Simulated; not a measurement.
# V/AlN/V: the effect of an inserted layer, part 7 of 7

The clean V/AlN/V junction against two with a changed interface. Both electrodes are V bcc(001); the barrier is AlN rock salt(001) (non-polar). In the first transport cell, after relaxation, the nearest pair of electrode and barrier is V–N at 1.99 Å, along the normal, at the lower face and V–N at 1.99 Å, along the normal, at the upper one. Added layers are forced onto the same net, whatever their own spacing. All share a net of side 2.98 Å, which strains the lower electrode by +0.0 % and the barrier by +3.5 %, against typed lattice constants near PBE's. The first steps treat the bulk electrodes alone.

PBE DFT, plane waves, PAW files (the session's first sound run).

So far, transmission at the Fermi level (a spin, zone mean): step 4 (transmission over a wide range of energy, atomic planes in the barrier 4, gap …) 0.00290; step 7 (T(E) of the junction, gap between the electrodes 11.88 Å, lead length [15.2 …) 0.00116; step 8 (conductance, gap between the electrodes 11.88 Å, lead length [15.2, 14.93] Å) 0.00117; step 10 (transmission over a wide range of energy, inserted 1 monolayer of Li at the …) 0.00356; step 11 (conductance on a fine mesh, inserted 1 monolayer of Li at the le.

### 13. The same cell, other settings: output.transmission.temperature = 150.0

This step: PBE DFT, plane waves, PAW files; ballistic transmission by layer matching between semi-infinite leads; changed: output.transmission.temperature = 150.0.

System of this step: V/AlN/V. The cell holds 30 atoms: 22 V, 4 N and 4 Al. Cell: a = 2.980 Å, b = 2.980 Å, c = 53.704 Å, α = 90.0°, β = 90.0°, γ = 90.0°. Regions: left electrode, 11 atoms (11 V); barrier, 8 atoms (4 N and 4 Al); right electrode, 11 atoms (11 V). Vacuum lies along c.

This run repeats an earlier one, its twin (the spectrum run, 4 atomic planes between the electrodes, clean), with one setting changed (output.transmission.temperature; files written aside). It is meant to test how the leads' temperature enters. Where the input is shown as a difference, that is against the step before, not the twin.

File input.yaml:

```yaml
crystal:
  lattice:
    - [2.98, 0.0, 0.0]
    - [0.0, 2.98, 0.0]
    - [0.0, 0.0, 53.7041583436]
  atoms:
    - { symbol: V, position: [0.0, 0.0, 0.1303437241] }
    - { symbol: V, position: [0.5, 0.5, 0.1584438671] }
    - { symbol: V, position: [0.0, 0.0, 0.1865440101] }
    - { symbol: V, position: [0.5, 0.5, 0.214644153] }
    - { symbol: V, position: [0.0, 0.0, 0.242744296] }
    - { symbol: V, position: [0.5, 0.5, 0.2708444389] }
    - { symbol: V, position: [0.0, 0.0, 0.2989445819] }
    - { symbol: V, position: [0.5, 0.5, 0.3270447249] }
    - { symbol: V, position: [0.0, 0.0, 0.3551448678] }
    - { symbol: V, position: [0.5, 0.5, 0.3832450108] }
    - { symbol: V, position: [0.0, 0.0, 0.4081417691] }
    - { symbol: "N", position: [0.0, 0.0, 0.4452431804] }
    - { symbol: Al, position: [0.5, 0.5, 0.4436948054] }
    - { symbol: "N", position: [0.5, 0.5, 0.4813049688] }
    - { symbol: Al, position: [0.0, 0.0, 0.4817195881] }
    - { symbol: "N", position: [0.0, 0.0, 0.5186951194] }
    - { symbol: Al, position: [0.5, 0.5, 0.5182804981] }
    - { symbol: "N", position: [0.5, 0.5, 0.5547569045] }
    - { symbol: Al, position: [0.0, 0.0, 0.5563052893] }
    - { symbol: V, position: [0.5, 0.5, 0.5918583082] }
    - { symbol: V, position: [0.0, 0.0, 0.6167549892] }
    - { symbol: V, position: [0.5, 0.5, 0.6448551322] }
    - { symbol: V, position: [0.0, 0.0, 0.6729552751] }
    - { symbol: V, position: [0.5, 0.5, 0.7010554181] }
    - { symbol: V, position: [0.0, 0.0, 0.7291555611] }
    - { symbol: V, position: [0.5, 0.5, 0.757255704] }
    - { symbol: V, position: [0.0, 0.0, 0.785355847] }
    - { symbol: V, position: [0.5, 0.5, 0.8134559899] }
    - { symbol: V, position: [0.0, 0.0, 0.8415561329] }
    - { symbol: V, position: [0.5, 0.5, 0.8696562759] }
kpoints:
  mp_grid: { grid: [10, 10, 1] }
scf:
  occupations: { method: fermi_dirac, width: 0.1 }
  max_iter: 150
hamiltonian:
  xc: pbe
output:
  transmission:
    kmesh: [12, 12]
    e_range: [-2.5, 2.5]
    de: 0.1
    leads: [[4, 5], [24, 25]]
    temperature: 150.0
  dos: { projected: true, e_range: [-6, 5], de: 0.05 }
  write_potential: true
  write_density: true
  volumetric_format: npy
```

Command:

```console
dft run input.yaml --threads 4 --pin off --max-ram 10240MiB --backend cpu --events-out ev --progress --plain --runs-dir out
```

Numbers of over 12 decimals in the logs are rounded to 6 here.

Output:

```text
[...]
Crystal: 30 atoms, lattice volume = 476.914 Å³
Basis set: ecut = 420 eV, 9015 PW (Γ)
Bands: 191, of which v1, the nominal top of the filled ones, is band 159 counted from 1 (158 counted from 0)
Symmetry: 16 space group operations
[...]
k-points: 21 of 100
[...]
SCF iter   1: F=—  HF=-67766.152044 eV  |F-HF|=—  |Δ(HF+E_count)|=         —  Δρ=3.58e-2  dr2=1.58e2  ethr=1.77e-3  ⟨swp⟩=8.4  Hψ=16508  notcnv=0
[...]
SCF iter  11: F=-67765.012630 eV  HF=-67765.012630 eV  |F-HF|=2.98e-8  |Δ(HF+E_count)|=   3.02e-8  Δρ=2.00e-6  dr2=3.55e-8  ethr=3.14e-11  ⟨swp⟩=16.0  Hψ=11912  notcnv=0
SCF 1 converged in 11 iterations: F = -67765.012630 eV  dr2 = 3.55e-8
[...]
transmission: 98 of 980 steps passed
transmission: 199 of 980 steps passed
[...]
transmission: 980 of 980 steps passed
[...]
SCF converged after 11 iterations
Free energy (F): -67765.012630 eV
[...]
Internal energy: -67763.870206 eV  (E = F + TS)
E sigma→0 (E₀):  -67764.441418 eV
Entropy (-TS):   -1.142424 eV (-38.081 meV/atom)
Fermi energy:    11.354219 eV
[...]
--- Band table (eV; the first three rows and the last of 21) ---
  k-point 0: bands = [... 155 lower, 11.7219, 11.7662, 11.7662, 11.7702, 11.7702, 11.8647, 11.8647, 11.8988, ... 28 higher]
  k-point 1: bands = [... 155 lower, 11.6476, 11.6765, 11.6768, 11.7227, 11.7251, 11.8268, 11.8272, 11.8389, ... 28 higher]
  k-point 2: bands = [... 155 lower, 11.4145, 11.4416, 11.4417, 11.5921, 11.5934, 11.6937, 11.6937, 11.7905, ... 28 higher]
  k-point 20: bands = [... 155 lower, 11.0632, 11.0801, 11.0801, 11.6841, 11.6841, 11.7069, 11.7069, 12.4041, ... 28 higher]
--- Transmission ---
  basis      : 69 plane waves across, 35 finite elements along
  points     : 28, standing for a mesh of 12 x 12
[...]
channels       : 2.437500e0 a spin
[...]
slowest decay  : 0.1270 /Å at (0.4167, 0.2500)
[...]
channels       : 2.381944e0 a spin
[...]
slowest decay  : 0.1287 /Å at (0.4167, 0.2500)
  junction   : crystal 0 to crystal 1, 14.49 to 39.10 Å
    transmission   : 2.898588e-3 a spin
[...]
```

Elapsed: 2.7 min, on 4 threads of AMD EPYC 7R13 (Zen 3), shared host; peak memory 3.4 GiB; 10 min of CPU time.

Numbers from this step:

```yaml
free_energy: -67765.0126 eV
fermi_energy: 11.35 eV
transmission_at_the_fermi_level_a_spin_zone_mean: 0.002899
channels_of_the_lower_lead: 2.438
channels_of_the_upper_lead: 2.382
potential_step_in_the_lower_lead: 16.5 meV
potential_step_in_the_upper_lead: 6.8 meV
```

One spin. Table of transmission, zone mean by energy, zero at the Fermi level:

```
energy (eV)  transmission, zone mean
      -2.50                   0.0910
      -2.30                   0.0288
      -2.20                   0.0136
      -2.00                  0.00972
      -1.80                  0.00559
      -1.60                  0.00384
      -1.50                  0.00701
      -1.30                  0.00565
      -1.10                  0.00715
      -0.90                  0.00595
      -0.80                  0.00724
      -0.60                  0.00701
      -0.40                  0.00562
      -0.30                  0.00352
      -0.10                  0.00291
       0.00                  0.00290
       0.10                  0.00271
       0.30                  0.00524
       0.40                   0.0851
       0.60                  0.00158
       0.80                  0.00139
       0.90                  0.00153
       1.10                  0.00170
       1.30                   8.0e-4
       1.50                  0.00135
       1.60                  0.00131
       1.80                  0.00125
       2.00                  0.00128
       2.20                  0.00372
       2.30                   0.0510
       2.50                   0.0648
```

One spin. The open channels, zone mean by energy, zero at the Fermi level:

```
energy (eV)  lower lead  upper lead
      -2.50        1.62        1.62
      -2.40        1.53        1.53
      -2.20        1.77        1.77
      -2.10        1.38        1.38
      -2.00        1.16        1.22
      -1.80        1.02        1.02
      -1.70       0.854       0.854
      -1.60       0.799       0.799
      -1.40       0.660       0.660
      -1.30        1.08        1.08
      -1.10        1.74        1.74
      -1.00        1.97        1.97
      -0.90        1.88        1.88
      -0.70        2.30        2.30
      -0.60        2.08        2.08
      -0.50        2.35        2.35
      -0.30        2.52        2.52
      -0.20        2.85        2.85
      -0.10        2.80        2.80
       0.00        2.44        2.38
       0.10        2.35        2.30
       0.20        2.08        2.08
       0.30        1.74        1.74
       0.50        1.10        1.10
       0.60        1.18        1.18
       0.70        1.10        1.07
       0.90        1.04        1.04
       1.00        1.04        1.04
       1.10        1.12        1.18
       1.30        1.18        1.12
       1.40        1.07        1.07
       1.60        1.79        1.79
       1.70        2.01        2.07
       1.80        2.25        2.25
       2.00        2.42        2.53
       2.10        2.58        2.58
       2.20        2.47        2.47
       2.40        2.27        2.16
       2.50        2.14        2.11
```

Transmission over k1 and k2. At 0.0000 eV from the Fermi level.

Values in units of 1e-2, 12 rows by 12 columns:
```
1.3 0.7 0.0 0.0 0.1 1.0 0.9 1.0 0.1 0.0 0.0 0.7
0.1 0.0 0.1 0.0 0.1 0.3 1.6 0.3 0.1 0.0 0.1 0.0
0.0 0.0 0.0 0.0 0.0 0.1 0.6 0.1 0.0 0.0 0.0 0.0
0.0 0.1 0.1 0.0 0.0 0.1 0.1 0.1 0.0 0.0 0.1 0.1
0.8 1.0 0.3 0.1 0.1 0.0 0.0 0.0 0.1 0.1 0.3 1.0
0.6 0.9 1.6 0.6 0.1 0.0 0.0 0.0 0.1 0.6 1.6 0.9
0.8 1.0 0.3 0.1 0.1 0.0 0.0 0.0 0.1 0.1 0.3 1.0
0.0 0.1 0.1 0.0 0.0 0.1 0.1 0.1 0.0 0.0 0.1 0.1
0.0 0.0 0.0 0.0 0.0 0.1 0.6 0.1 0.0 0.0 0.0 0.0
0.1 0.0 0.1 0.0 0.1 0.3 1.6 0.3 0.1 0.0 0.1 0.0
1.3 0.7 0.0 0.0 0.1 1.0 0.9 1.0 0.1 0.0 0.0 0.7
1.9 1.3 0.1 0.0 0.0 0.8 0.6 0.8 0.0 0.0 0.1 1.3
```
Columns: k1 (b1) from -0.5 to 0.417; rows upwards: k2 (b2) from -0.5 to 0.417.

Open channels of the lower lead over k1 and k2. At 0.0000 eV from the Fermi level.

Ten even steps from '0' (0.00) to '9' (5.00):
```
444068986044
442229992224
402446664420
462446664426
889662226698
899662226699
889662226698
462446664426
402446664420
442229992224
444068986044
444448884444
```
Columns: k1 (b1) from -0.5 to 0.417; rows upwards: k2 (b2) from -0.5 to 0.417.

Projected DOS an atom over height of the atomic layer and energy from the Fermi level. Layers: V V V V V V V V V V V AlN AlN AlN AlN V V V V V V V V V V V; projections on atoms miss part of the total, and the computed bands can run out at the top of the range; a column is the mean of 2 neighbouring layers, the last of those left over.

Values in states/eV, 22 rows by 13 columns, each cell a mean:
```
1.14 0.50 0.42 0.39 0.50 0.60 0.01 0.60 0.50 0.39 0.42 0.50 1.14
1.75 0.67 0.54 0.56 0.68 1.31 0.03 1.31 0.68 0.56 0.54 0.67 1.75
2.15 0.99 0.98 0.96 0.87 1.52 0.02 1.52 0.87 0.96 0.98 0.99 2.15
1.60 1.59 1.96 1.95 1.25 0.60 0.01 0.60 1.25 1.95 1.96 1.59 1.60
1.77 1.91 2.02 2.03 1.56 0.67 0.01 0.67 1.56 2.03 2.02 1.91 1.77
1.72 1.85 1.74 1.79 1.64 0.68 0.01 0.68 1.64 1.79 1.74 1.85 1.72
1.87 2.10 2.11 2.02 2.04 0.74 0.01 0.74 2.04 2.02 2.11 2.10 1.87
1.78 1.18 1.15 1.16 1.51 0.62 0.02 0.62 1.51 1.16 1.15 1.18 1.78
1.04 0.70 0.63 0.69 1.08 0.67 0.04 0.67 1.08 0.69 0.63 0.70 1.04
1.20 0.97 1.01 1.01 0.99 0.49 0.03 0.49 0.99 1.01 1.01 0.97 1.20
1.56 1.41 1.48 1.39 1.24 0.59 0.17 0.59 1.24 1.39 1.48 1.41 1.56
1.04 1.27 1.09 1.16 1.13 0.66 0.34 0.66 1.13 1.16 1.09 1.27 1.04
0.63 0.90 0.88 0.82 0.97 0.65 0.47 0.65 0.97 0.82 0.88 0.90 0.63
0.38 0.48 0.47 0.51 0.72 0.63 0.56 0.63 0.72 0.51 0.47 0.48 0.38
0.25 0.29 0.28 0.29 0.30 0.39 0.63 0.39 0.30 0.29 0.28 0.29 0.25
0.20 0.20 0.20 0.20 0.22 0.41 0.67 0.41 0.22 0.20 0.20 0.20 0.20
0.17 0.18 0.17 0.18 0.19 0.47 0.68 0.47 0.19 0.18 0.17 0.18 0.17
0.13 0.14 0.15 0.14 0.15 0.32 0.60 0.32 0.15 0.14 0.15 0.14 0.13
0.10 0.11 0.12 0.11 0.11 0.32 0.54 0.32 0.11 0.11 0.12 0.11 0.10
0.09 0.09 0.08 0.09 0.11 0.29 0.31 0.29 0.11 0.09 0.08 0.09 0.09
0.05 0.09 0.09 0.09 0.07 0.38 0.37 0.38 0.07 0.09 0.09 0.09 0.05
0.05 0.07 0.05 0.08 0.07 0.29 0.31 0.29 0.07 0.08 0.05 0.07 0.05
```
Columns: height of the atomic layer (Å) from 7.75 to 46.0 (not evenly spaced); rows upwards: energy from the Fermi level (eV) from -6 to 1.05.

The temperature enters the conductance and not T(E) itself. This run's window or step doesn't suffice for the thermal average, so it gives no conductance.

### 14. What came out

- conductance, VN layer at the left face, on bridge sites: 1.2e12 S/m²
- conductance, 1 monolayer of Li at the left face: 3.4e12 S/m²

In words: For band edges and narrow resonances between the energies solved the program's estimate reaches 176 %, so such features can't be ruled out. The program's largest other error estimate on these conductances is 50 %, from the leads' potential steps, in the run that gave 3.4e12 S/m². No spin-orbit coupling, phonons, disorder or image charges enter; the interfaces are ordered, one cell wide and lattice-matched by strain. Semilocal gaps are too small, which can bring a band edge of the barrier nearer to the Fermi level than it is.

[Logs are printed without paths, hosts, clocks, repeated set-up lines and the standing remarks that a program may print on its own settings, such as how far it seeks lower states.]

[Hosts, paths, dates, database ids (printed as entryN), source tags and the programs' standing remarks are cut or masked in the printed files.]
